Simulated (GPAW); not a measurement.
# A Ti chain with an Al atom on top of one atom: relaxation, then transmission at several levels

Aim: the conductance of a Ti chain with an Al atom on top of one atom after relaxation, and whether geometry, basis or functional moves it most.

Calculated with GPAW 26.7.0; GPAW LCAO, PAW setups; relaxation of the junction within the symmetry of its start, lead ends held, in the first sound run; inputs show where later runs differ.

## 1. Set-up

The cell holds 18 atoms: 17 Ti and 1 Al. Cell: a = 9.000 Å, b = 9.000 Å, c = 39.100 Å, α = 90.0°, β = 90.0°, γ = 90.0°. Regions: left lead, 8 atoms (8 Ti); channel, 2 atoms (1 Ti and 1 Al); right lead, 8 atoms (8 Ti). Vacuum lies along a and b. The structure is stacked along c, and the current runs across the ab planes.

## 2. Relaxing the atoms

Transmission follows bond lengths closely, so the atoms between the held lead ends are relaxed first, within whatever symmetry the start has.

run.py

```python
import json
from ase import Atoms
from ase.constraints import FixAtoms
from ase.optimize import BFGS
from gpaw import GPAW, FermiDirac

device = Atoms(
    ['Ti', 'Ti', 'Ti', 'Ti', 'Ti', 'Ti', 'Ti', 'Ti', 'Ti', 'Al', 'Ti', 'Ti', 'Ti', 'Ti', 'Ti', 'Ti', 'Ti', 'Ti'],
    positions=[
        [4.50000, 4.50000, 1.15000],
        [4.50000, 4.50000, 3.45000],
        [4.50000, 4.50000, 5.75000],
        [4.50000, 4.50000, 8.05000],
        [4.50000, 4.50000, 10.35000],
        [4.50000, 4.50000, 12.65000],
        [4.50000, 4.50000, 14.95000],
        [4.50000, 4.50000, 17.25000],
        [4.50000, 4.50000, 19.55000],
        [6.74370, 4.50000, 19.55000],
        [4.50000, 4.50000, 21.85000],
        [4.50000, 4.50000, 24.15000],
        [4.50000, 4.50000, 26.45000],
        [4.50000, 4.50000, 28.75000],
        [4.50000, 4.50000, 31.05000],
        [4.50000, 4.50000, 33.35000],
        [4.50000, 4.50000, 35.65000],
        [4.50000, 4.50000, 37.95000]],
    cell=[[9.0, 0.0, 0.0], [0.0, 9.0, 0.0], [0.0, 0.0, 39.1]],
    pbc=True)

device.set_constraint(FixAtoms([0, 1, 2, 3, 4, 5, 6, 11, 12, 13, 14, 15, 16, 17]))
device.calc = GPAW(mode='lcao', basis='dzp', xc='PBE', h=0.18,
                   kpts={'size': (1, 1, 2), 'gamma': True},
                   symmetry={'tolerance': 1e-3, 'extra_ids': [1, 1, 1, 1, 1, 1, 1, 0, 0, 0, 0, 1, 1, 1, 1, 1, 1, 1]},
                   occupations=FermiDirac(0.1), maxiter=250,
                   mixer=dict(beta=0.1, nmaxold=8, weight=100.0),
                   convergence=dict(density=0.0001), txt='relax.txt')
path = []
opt = BFGS(device, maxstep=0.15)
opt.attach(lambda: path.append((device.get_potential_energy(), device.positions.tolist(), device.get_forces().tolist())))
relaxed = bool(opt.run(fmax=0.05, steps=50))
json.dump(dict(relaxed=relaxed, path=path, positions=device.positions.tolist(), moments=device.get_magnetic_moments().tolist(),
               forces=device.get_forces(apply_constraint=False).tolist()), open('result.json', 'w'))
```

Launch:

```
$ OMP_NUM_THREADS=1 OPENBLAS_NUM_THREADS=1 python run.py
```

Log:

```text
Step          Energy          fmax
BFGS:    0      -49.960425        3.515639
BFGS:    1      -50.176327        2.680239
BFGS:    2      -50.530239        1.148713
BFGS:    3      -50.652239        0.918934
BFGS:    4      -50.744468        1.259077
BFGS:    5      -50.826589        1.416467
BFGS:    6      -50.941507        1.422220
BFGS:    7      -51.151608        1.098650
BFGS:    8      -51.245404        0.818313
BFGS:    9      -51.332808        0.259689
BFGS:   10      -51.340115        0.162111
BFGS:   11      -51.341730        0.130247
BFGS:   12      -51.342198        0.102162
BFGS:   13      -51.342928        0.121464
BFGS:   14      -51.347247        0.089370
BFGS:   15      -51.355225        0.051471
[...]
BFGS:   24      -51.402848        0.113398
BFGS:   25      -51.404929        0.139875
BFGS:   26      -51.407681        0.127702
BFGS:   27      -51.413769        0.094794
BFGS:   28      -51.415766        0.106518
BFGS:   29      -51.418563        0.092289
BFGS:   30      -51.417933        0.108153
BFGS:   31      -51.420849        0.046740
```

Elapsed: 1.7 h, on 1 thread of Arm Neoverse V2, shared host; peak memory 2 GiB.

The steps of the relaxation (22 of 32):

```tsv
step	energy less that of the first step (eV)	largest force (eV/Å)
1	0.0000	3.5156
2	-0.2096	2.6802
4	-0.6666	0.9189
5	-0.7595	1.2591
7	-0.9641	1.4222
8	-1.1763	1.0986
10	-1.3673	0.2597
11	-1.3769	0.1621
13	-1.3784	0.1022
14	-1.3786	0.1215
16	-1.3842	0.0515
17	-1.3828	0.0524
19	-1.3819	0.0685
20	-1.3836	0.1091
22	-1.3923	0.3316
23	-1.4018	0.2343
25	-1.4318	0.1134
26	-1.4338	0.1399
28	-1.4379	0.0948
29	-1.4401	0.1065
31	-1.4361	0.1082
32	-1.4421	0.0467
```

The atoms that moved most (Å):

```tsv
atom	dx	dy	dz	length
Ti11	1.066	0.000	-0.146	1.076
Ti8	1.066	0.000	0.146	1.076
Al10	0.366	0.000	0.000	0.366
Ti9	0.008	0.000	0.000	0.008
```

The relaxation lowered the energy of the cell by 1.44 eV (energies extrapolated to zero smearing; the optimiser's log prints free energies). The largest force left on a free atom is 0.047 eV/Å.

## 3. GPAW, dzp

Localised orbitals split the wire into layers that couple to their neighbours alone, which is what the Green's function method needs; double zeta with polarisation is the usual level for numbers.

This step: GPAW LCAO, PAW setups; Landauer transmission from Green's functions with principal layers (ASE), zero bias (GPAW 26.7.0).

run.py

```python
import json
import numpy as np
from ase import Atoms
from ase.transport.calculators import TransportCalculator
from gpaw import GPAW, FermiDirac
from gpaw.lcao.tools import get_lcao_hamiltonian
from scipy.linalg import eigh

# The junction with lead layers at both ends, along the third cell vector
device = Atoms(
    ['Ti', 'Ti', 'Ti', 'Ti', 'Ti', 'Ti', 'Ti', 'Ti', 'Ti', 'Al', 'Ti', 'Ti', 'Ti', 'Ti', 'Ti', 'Ti', 'Ti', 'Ti'],
    positions=[
        [4.50000, 4.50000, 1.15000],
        [4.50000, 4.50000, 3.45000],
        [4.50000, 4.50000, 5.75000],
        [4.50000, 4.50000, 8.05000],
        [4.50000, 4.50000, 10.35000],
        [4.50000, 4.50000, 12.65000],
        [4.50000, 4.50000, 14.95000],
        [5.56598, 4.50000, 17.39616],
        [4.50797, 4.50000, 19.55000],
        [7.10962, 4.50000, 19.55000],
        [5.56598, 4.50000, 21.70384],
        [4.50000, 4.50000, 24.15000],
        [4.50000, 4.50000, 26.45000],
        [4.50000, 4.50000, 28.75000],
        [4.50000, 4.50000, 31.05000],
        [4.50000, 4.50000, 33.35000],
        [4.50000, 4.50000, 35.65000],
        [4.50000, 4.50000, 37.95000]],
    cell=[[9.0, 0.0, 0.0], [0.0, 9.0, 0.0], [0.0, 0.0, 39.1]],
    pbc=True)

# One principal layer of the lead: the first 5 atoms of the device
lead = Atoms(
    ['Ti', 'Ti', 'Ti', 'Ti', 'Ti'],
    positions=[
        [4.50000, 4.50000, 1.15000],
        [4.50000, 4.50000, 3.45000],
        [4.50000, 4.50000, 5.75000],
        [4.50000, 4.50000, 8.05000],
        [4.50000, 4.50000, 10.35000]],
    cell=[[9.0, 0.0, 0.0], [0.0, 9.0, 0.0], [0.0, 0.0, 11.5]],
    pbc=True)

settings = dict(mode='lcao', basis='dzp', xc='PBE', h=0.2,
                occupations=FermiDirac(0.1), maxiter=250,
                mixer=dict(beta=0.1, nmaxold=8, weight=100.0),
                convergence=dict(density=0.0001))
energies = np.arange(-2, 2 + 1e-9, 0.025)
eta = 0.0001
n1, n2 = 1, 1
# k and -k transmit alike, so half of the mesh across the current serves
mesh = [(i, j) for i in range(n1) for j in range(n2) if (i, j) <= (-i % n1, -j % n2)]
weights = np.array([1 if (i, j) == (-i % n1, -j % n2) else 2 for i, j in mesh]) / (n1 * n2)


def ground_state(atoms, size, txt):
    atoms.calc = GPAW(kpts={'size': size, 'gamma': True}, symmetry={'tolerance': 1e-3}, txt=txt, **settings)
    atoms.get_potential_energy()
    return atoms.calc.get_fermi_level()


def blocks(atoms, fermi, points, nz, cells):
    """H - E_F S and S between cell 0 and the cells above it, at each point across the current."""
    kz = np.arange(nz) / nz
    calc = atoms.calc.fixed_density(kpts=[(*k, z) for k in points for z in kz], symmetry='off', txt=None)
    H, S = get_lcao_hamiltonian(calc)
    H = (H - fermi * S).reshape(len(H), len(points), nz, *S.shape[1:])
    S = S.reshape(H.shape[1:])
    phases = [np.exp(-2j * np.pi * kz * R) / nz for R in cells]
    return [(np.einsum('skzij,z->ksij', H, p), np.einsum('kzij,z->kij', S, p)) for p in phases]


def pair(a, b):
    return np.block([[a, b], [b.T.conj(), a]])


def count_channels(h, s, cells, nk=240):
    """Half the number of times that the lead's bands cross each energy, unfolded to its shortest repeat."""
    b = len(h) // cells
    bands = []
    for k in (np.arange(nk + 1) + 0.5) / nk:
        hk, sk = h[:b, :b].copy(), s[:b, :b].copy()
        for R in range(1, cells):
            phase, block = np.exp(2j * np.pi * k * R), slice(R * b, (R + 1) * b)
            hk += h[:b, block] * phase + (h[:b, block] * phase).T.conj()
            sk += s[:b, block] * phase + (s[:b, block] * phase).T.conj()
        w, u = eigh(sk)
        x = u[:, w > 1e-5] / w[w > 1e-5]**0.5  # drop near-dependent combinations
        bands.append(np.r_[eigh(x.T.conj() @ hk @ x, eigvals_only=True), [1e9] * (w <= 1e-5).sum()])
    below = np.array(bands)[:, :, None] < energies
    return (below[1:] != below[:-1]).sum((0, 1)) / 2


fermi_lead = ground_state(lead, (1, 1, 10), 'lead.txt')
fermi_device = ground_state(device, (1, 1, 2), 'device.txt')
T, channels, eigen, tail, misfit, shifts = [], [], [], 0.0, 0.0, []
for first in range(0, len(mesh), 342):
    points = [(i / n1, j / n2) for i, j in mesh[first:first + 342]]
    (H0k, S0k), (H1k, S1k), (H2k, _) = blocks(lead, fermi_lead, points, 5, range(3))
    [(Hk, Sk)] = blocks(device, fermi_device, points, 2, [0])
    tail = max(tail, abs(H2k).max())
    for H0, S0, H1, S1, H, S in zip(H0k, S0k, H1k, S1k, Hk, Sk):
        n = len(S0)
        # Shift the lead onto the potential of the device's first layer
        shift = ((H[:, 0, 0] - H0[:, 0, 0]) / S0[0, 0]).real.mean()
        shifts.append(shift)
        misfit = max(misfit, abs(H[:, :n, :n] - H0 - shift * S0).max())
        Tk, Ck, Ek = [], [], []
        for s in range(len(H)):
            t = s % len(H0)  # a lead without moments serves both spins
            h1, s1 = pair(H0[t] + shift * S0, H1[t] + shift * S1), pair(S0, S1)
            leads = dict(h1=h1, s1=s1, energies=energies, eta=eta, eta1=eta, eta2=eta)
            calc = TransportCalculator(h=H[s], s=S, eigenchannels=3, **leads)
            Tk.append(calc.get_transmission())
            Ek.append(np.sort(calc.eigenchannels_ne, axis=0)[::-1])
            Ck.append(count_channels(h1, s1, 10))
        T.append(Tk)
        channels.append(Ck)
        eigen.append(Ek)
T, channels = np.array(T), np.array(channels)
mean, open_channels = np.einsum('kse,k->se', T, weights), np.einsum('kse,k->se', channels, weights)

print(f'basis functions: device {len(S)}, principal layer {n}')
print(f'Fermi level: lead {fermi_lead:.4f} eV, device {fermi_device:.4f} eV; lead shifted by {np.mean(shifts):.4f} eV')
print(f'largest coupling past the next layer {tail:.2e} eV, largest misfit of the first layer {misfit:.3f} eV')
print('  E-E_F (eV)   ' + 'T (one spin)  channels')
for e, t, c in zip(energies, mean.T, open_channels.T):
    print(f'{e:10.3f}  ', *[f'{x:11.4e}' for x in t], *[f'{x:9.4f}' for x in c])

kT = 8.617333e-5 * 300
fine = np.linspace(energies[0], energies[-1], 4001)
both = np.exp(np.interp(fine, energies, np.log(np.maximum(mean.sum(0) * 2 / len(mean), 1e-30))))
fermi = lambda mu: 1 / (1 + np.exp(np.clip((fine - mu) / kT, -200, 200)))
slope = fermi(0) * (1 - fermi(0)) / kT
G = np.trapezoid(both * slope, fine) / 2
seebeck = -np.trapezoid(both * slope * fine, fine) / (2 * G * 300) * 1e6
print(f'conductance at 300 K: {G:.5g} G0 a cell; thermopower {seebeck:.4g} uV/K')
bias = [0.1, 0.2, 0.5, 1.0, 1.5, 2.0]
current = [38.74 * np.trapezoid(both * (fermi(V / 2) - fermi(-V / 2)), fine) for V in bias]
for V, I in zip(bias, current):
    print(f'current from the zero-bias T(E) at {V} V: {I:.5g} uA')
zero = abs(energies).argmin()
json.dump(dict(energies=energies.tolist(), T=mean.tolist(), channels=open_channels.tolist(), G=G, seebeck=seebeck,
               bias=bias, current=current, tail=tail, misfit=misfit, shift=np.mean(shifts), n_device=len(S), n_lead=n,
               fermi=[fermi_lead, fermi_device], energy=device.get_potential_energy(),
               moments=device.get_magnetic_moments().tolist(), mesh=mesh, weights=weights.tolist(),
               T_k=T[:, :, zero].tolist(), eigen=np.array(eigen[0]).tolist()), open('result.json', 'w'))
```

Log:

```text
basis functions: device 506, principal layer 145
Fermi level: lead -2.0138 eV, device -2.0179 eV; lead shifted by 0.0016 eV
largest coupling past the next layer 1.94e-07 eV, largest misfit of the first layer 0.047 eV
  E-E_F (eV)   T (one spin)  [channel counts left out]
    -2.000    3.5896e-01
    -1.975    3.6480e-01
    -1.950    3.6860e-01
    -1.925    3.7026e-01
    -1.900    3.6969e-01
    -1.875    3.6685e-01
    -1.850    3.6169e-01
    -1.825    3.5420e-01
    -1.800    3.4437e-01
    -1.775    3.3226e-01
    -1.750    3.1790e-01
    -1.725    3.0140e-01
    -1.700    2.8289e-01
    -1.675    2.6255e-01
    -1.650    2.4061e-01
    -1.625    2.1737e-01
[...]
1.825    2.9154e-01
     1.850    2.9722e-01
     1.875    3.3124e-01
     1.900    4.2325e-01
     1.925    8.9392e-01
     1.950    9.0324e-01
     1.975    7.2198e-01
     2.000    8.0774e-01
conductance at 300 K: 1.2298 G0 a cell; thermopower 5.567 uV/K
current from the zero-bias T(E) at 0.1 V: 9.6704 uA
current from the zero-bias T(E) at 0.2 V: 20.096 uA
current from the zero-bias T(E) at 0.5 V: 55.427 uA
current from the zero-bias T(E) at 1.0 V: 133.96 uA
current from the zero-bias T(E) at 1.5 V: 224.19 uA
current from the zero-bias T(E) at 2.0 V: 284.47 uA
```

Run time: 4.3 min. Hardware: 1 thread; peak memory 1.5 GiB.

This step gave:

| Property | Result |
| --- | --- |
| conductance | 1.230 G₀ |
| largest coupling past the next principal layer | 1.94e-7 eV |
| largest misfit of the first principal layer | 0.04677 eV |
| shift that aligns the lead | 0.001649 eV |
| basis functions of the junction | 506 |
| basis functions of a principal layer | 145 |
| transmission at the Fermi level (one spin) | 1.245 |

One spin. Table of transmission, zone mean by energy, zero at the Fermi level:

```tsv
energy (eV)	transmission, zone mean
-2.000	0.359
-1.800	0.344
-1.600	0.193
-1.400	0.0234
-1.200	0.104
-1.000	0.576
-0.800	0.923
-0.675	2.10
-0.600	1.84
-0.400	1.92
-0.375	2.16
-0.200	1.15
-0.025	1.40
0.000	1.25
0.200	1.96
0.400	2.41
0.550	3.02
0.600	2.89
0.800	2.68
1.000	1.25
1.200	0.526
1.400	1.27
1.600	0.795
1.800	0.313
2.000	0.808
```

Not self-consistent under bias; the bias window is split evenly. Table of current through one cell, from the zero-bias transmission by bias:

```tsv
bias (V)	current through one cell, from the zero-bias transmission (μA)
0.100	9.67
0.200	20.1
0.500	55.4
1.000	134
1.500	224
2.000	284
```

The transmission of the three most open eigenchannels by energy, zero at the Fermi level:

```tsv
energy (eV)	channel 1	channel 2	channel 3
-2.000	0.359	4.8e-6	0
-1.900	0.370	4.9e-6	0
-1.800	0.344	4.9e-6	0
-1.700	0.283	4.9e-6	0
-1.600	0.193	4.9e-6	0
-1.500	0.0960	4.9e-6	0
-1.400	0.0234	4.8e-6	1.3e-12
-1.300	0.0150	0.00946	1.2e-4
-1.200	0.0958	0.00740	4.5e-4
-1.100	0.238	0.00830	0.00127
-1.000	0.471	0.0912	0.0100
-0.900	0.644	0.0300	0.0148
-0.800	0.769	0.0797	0.0552
-0.700	0.868	0.787	0.143
-0.600	0.945	0.464	0.394
-0.500	0.991	0.714	0.251
-0.400	0.978	0.476	0.414
-0.300	0.935	0.169	0.00683
-0.200	0.925	0.157	0.0542
-0.100	0.967	0.181	0.0901
0.000	0.746	0.201	0.151
0.100	0.517	0.486	0.278
0.200	0.605	0.603	0.314
0.300	0.685	0.617	0.351
0.400	0.744	0.664	0.374
0.500	0.774	0.769	0.765
0.600	0.989	0.845	0.787
0.700	0.995	0.860	0.773
0.800	0.964	0.894	0.739
0.900	0.992	0.907	0.596
1.000	0.484	0.473	0.268
1.100	0.374	0.197	0.0963
1.200	0.300	0.128	0.0742
1.300	0.250	0.152	0.0858
1.400	0.934	0.222	0.114
1.500	0.264	0.145	0.00367
1.600	0.635	0.160	4.9e-6
1.700	0.754	0.172	5.0e-6
1.800	0.223	0.0898	4.9e-6
1.900	0.410	0.0134	5.4e-6
2.000	0.759	0.0484	4.8e-6
```

Couplings past the next layer reach 1.9e-7 eV, small enough to drop; the matrix elements of the cell's first layer differ from the bulk lead's by up to 0.047 eV. That layer keeps its own values in the calculation, and only beyond it is the lead taken as perfect. The Fermi levels of lead and junction count from different zeros of potential, one for each periodic cell; with both set to zero, the small remaining shift is what aligns them. By hand: G = 1.230 × 77.48 μS = 95.3 μS, a resistance of 10.5 kΩ; at 0.1 V a linear junction would pass 9.53 μA, and the integral over the bias window gives 9.67 μA.

## 4. GPAW, szp: basis = "szp(dzp)"

The second zeta is dropped, the polarisation orbitals stay.

Changes to run.py since step 3:

```diff
@@ -45,3 +45,3 @@
 
-settings = dict(mode='lcao', basis='dzp', xc='PBE', h=0.2,
+settings = dict(mode='lcao', basis='szp(dzp)', xc='PBE', h=0.2,
                 occupations=FermiDirac(0.1), maxiter=250,
```

Log:

```text
basis functions: device 281, principal layer 80
Fermi level: lead -1.8839 eV, device -1.8899 eV; lead shifted by 0.0052 eV
largest coupling past the next layer 2.02e-07 eV, largest misfit of the first layer 0.036 eV
  E-E_F (eV)   T (one spin)  [channel counts left out]
    -2.000    3.4347e-01
    -1.975    3.4004e-01
    -1.950    3.3417e-01
    -1.925    3.2588e-01
    -1.900    3.1524e-01
    -1.875    3.0236e-01
    -1.850    2.8741e-01
    -1.825    2.7059e-01
    -1.800    2.5216e-01
    -1.775    2.3237e-01
    -1.750    2.1153e-01
    -1.725    1.8995e-01
    -1.700    1.6796e-01
    -1.675    1.4591e-01
    -1.650    1.2415e-01
    -1.625    1.0304e-01
[...]
1.825    3.7460e-01
     1.850    3.9334e-01
     1.875    4.7962e-01
     1.900    7.3645e-01
     1.925    8.3006e-01
     1.950    2.2574e-01
     1.975    2.4261e-01
     2.000    3.4305e-01
conductance at 300 K: 1.3165 G0 a cell; thermopower 9.006 uV/K
current from the zero-bias T(E) at 0.1 V: 10.133 uA
current from the zero-bias T(E) at 0.2 V: 20.263 uA
current from the zero-bias T(E) at 0.5 V: 54.213 uA
current from the zero-bias T(E) at 1.0 V: 129.92 uA
current from the zero-bias T(E) at 1.5 V: 210.73 uA
current from the zero-bias T(E) at 2.0 V: 264.61 uA
```

The job ended after 2.3 min (1 thread; peak memory 1.4 GiB).

Numbers from this step:

```
conductance                                    : 1.316 G₀
largest coupling past the next principal layer : 2.02e-7 eV
largest misfit of the first principal layer    : 0.03618 eV
shift that aligns the lead                     : 0.005214 eV
basis functions of the junction                : 281
basis functions of a principal layer           : 80
transmission at the Fermi level (one spin)     : 1.393
```

One spin. Table of transmission, zone mean by energy, zero at the Fermi level:

```tsv
energy (eV)	transmission, zone mean
-2.000	0.343
-1.800	0.252
-1.600	0.0830
-1.400	2.4e-4
-1.200	0.207
-1.000	0.579
-0.800	0.953
-0.675	2.05
-0.600	1.72
-0.475	1.97
-0.400	1.78
-0.325	2.02
-0.200	1.17
0.000	1.39
0.200	1.84
0.400	2.27
0.525	2.75
0.600	2.57
0.650	2.53
0.800	2.22
1.000	1.08
1.200	0.491
1.400	0.327
1.600	0.746
1.800	0.401
2.000	0.343
```

Not self-consistent under bias; the bias window is split evenly. Table of current through one cell, from the zero-bias transmission by bias:

```tsv
bias (V)	current through one cell, from the zero-bias transmission (μA)
0.100	10.1
0.200	20.3
0.500	54.2
1.000	130
1.500	211
2.000	265
```

Table of transmission of the three most open eigenchannels by energy, zero at the Fermi level:

```tsv
energy (eV)	channel 1	channel 2	channel 3
-2.000	0.343	5.4e-7	0
-1.800	0.252	5.6e-7	0
-1.600	0.0830	5.7e-7	0
-1.400	2.3e-4	1.1e-5	0
-1.200	0.200	0.00750	9.0e-5
-1.000	0.534	0.0314	0.00795
-0.800	0.796	0.0759	0.0677
-0.600	0.934	0.435	0.314
-0.400	0.978	0.567	0.176
-0.200	0.946	0.178	0.0311
0.000	0.838	0.273	0.171
0.200	0.701	0.502	0.308
0.400	0.694	0.594	0.458
0.600	0.974	0.755	0.713
0.800	0.993	0.635	0.582
1.000	0.480	0.372	0.199
1.200	0.278	0.1000	0.0965
1.400	0.216	0.0888	0.0192
1.600	0.589	0.156	1.0e-6
1.800	0.233	0.168	1.8e-6
2.000	0.315	0.0279	2.6e-6
```

The conductance, 1.32 G₀, lies 7.0 % above that of the dzp run.

(Part 1 of 3 ends here.)

[Logs are printed without paths, hosts, clocks, repeated set-up lines and the standing remarks that a program may print on its own settings, such as how far it seeks lower states.]

[Hosts, paths, dates, database ids (printed as entryN), source tags and the programs' standing remarks are cut or masked in the printed files.]
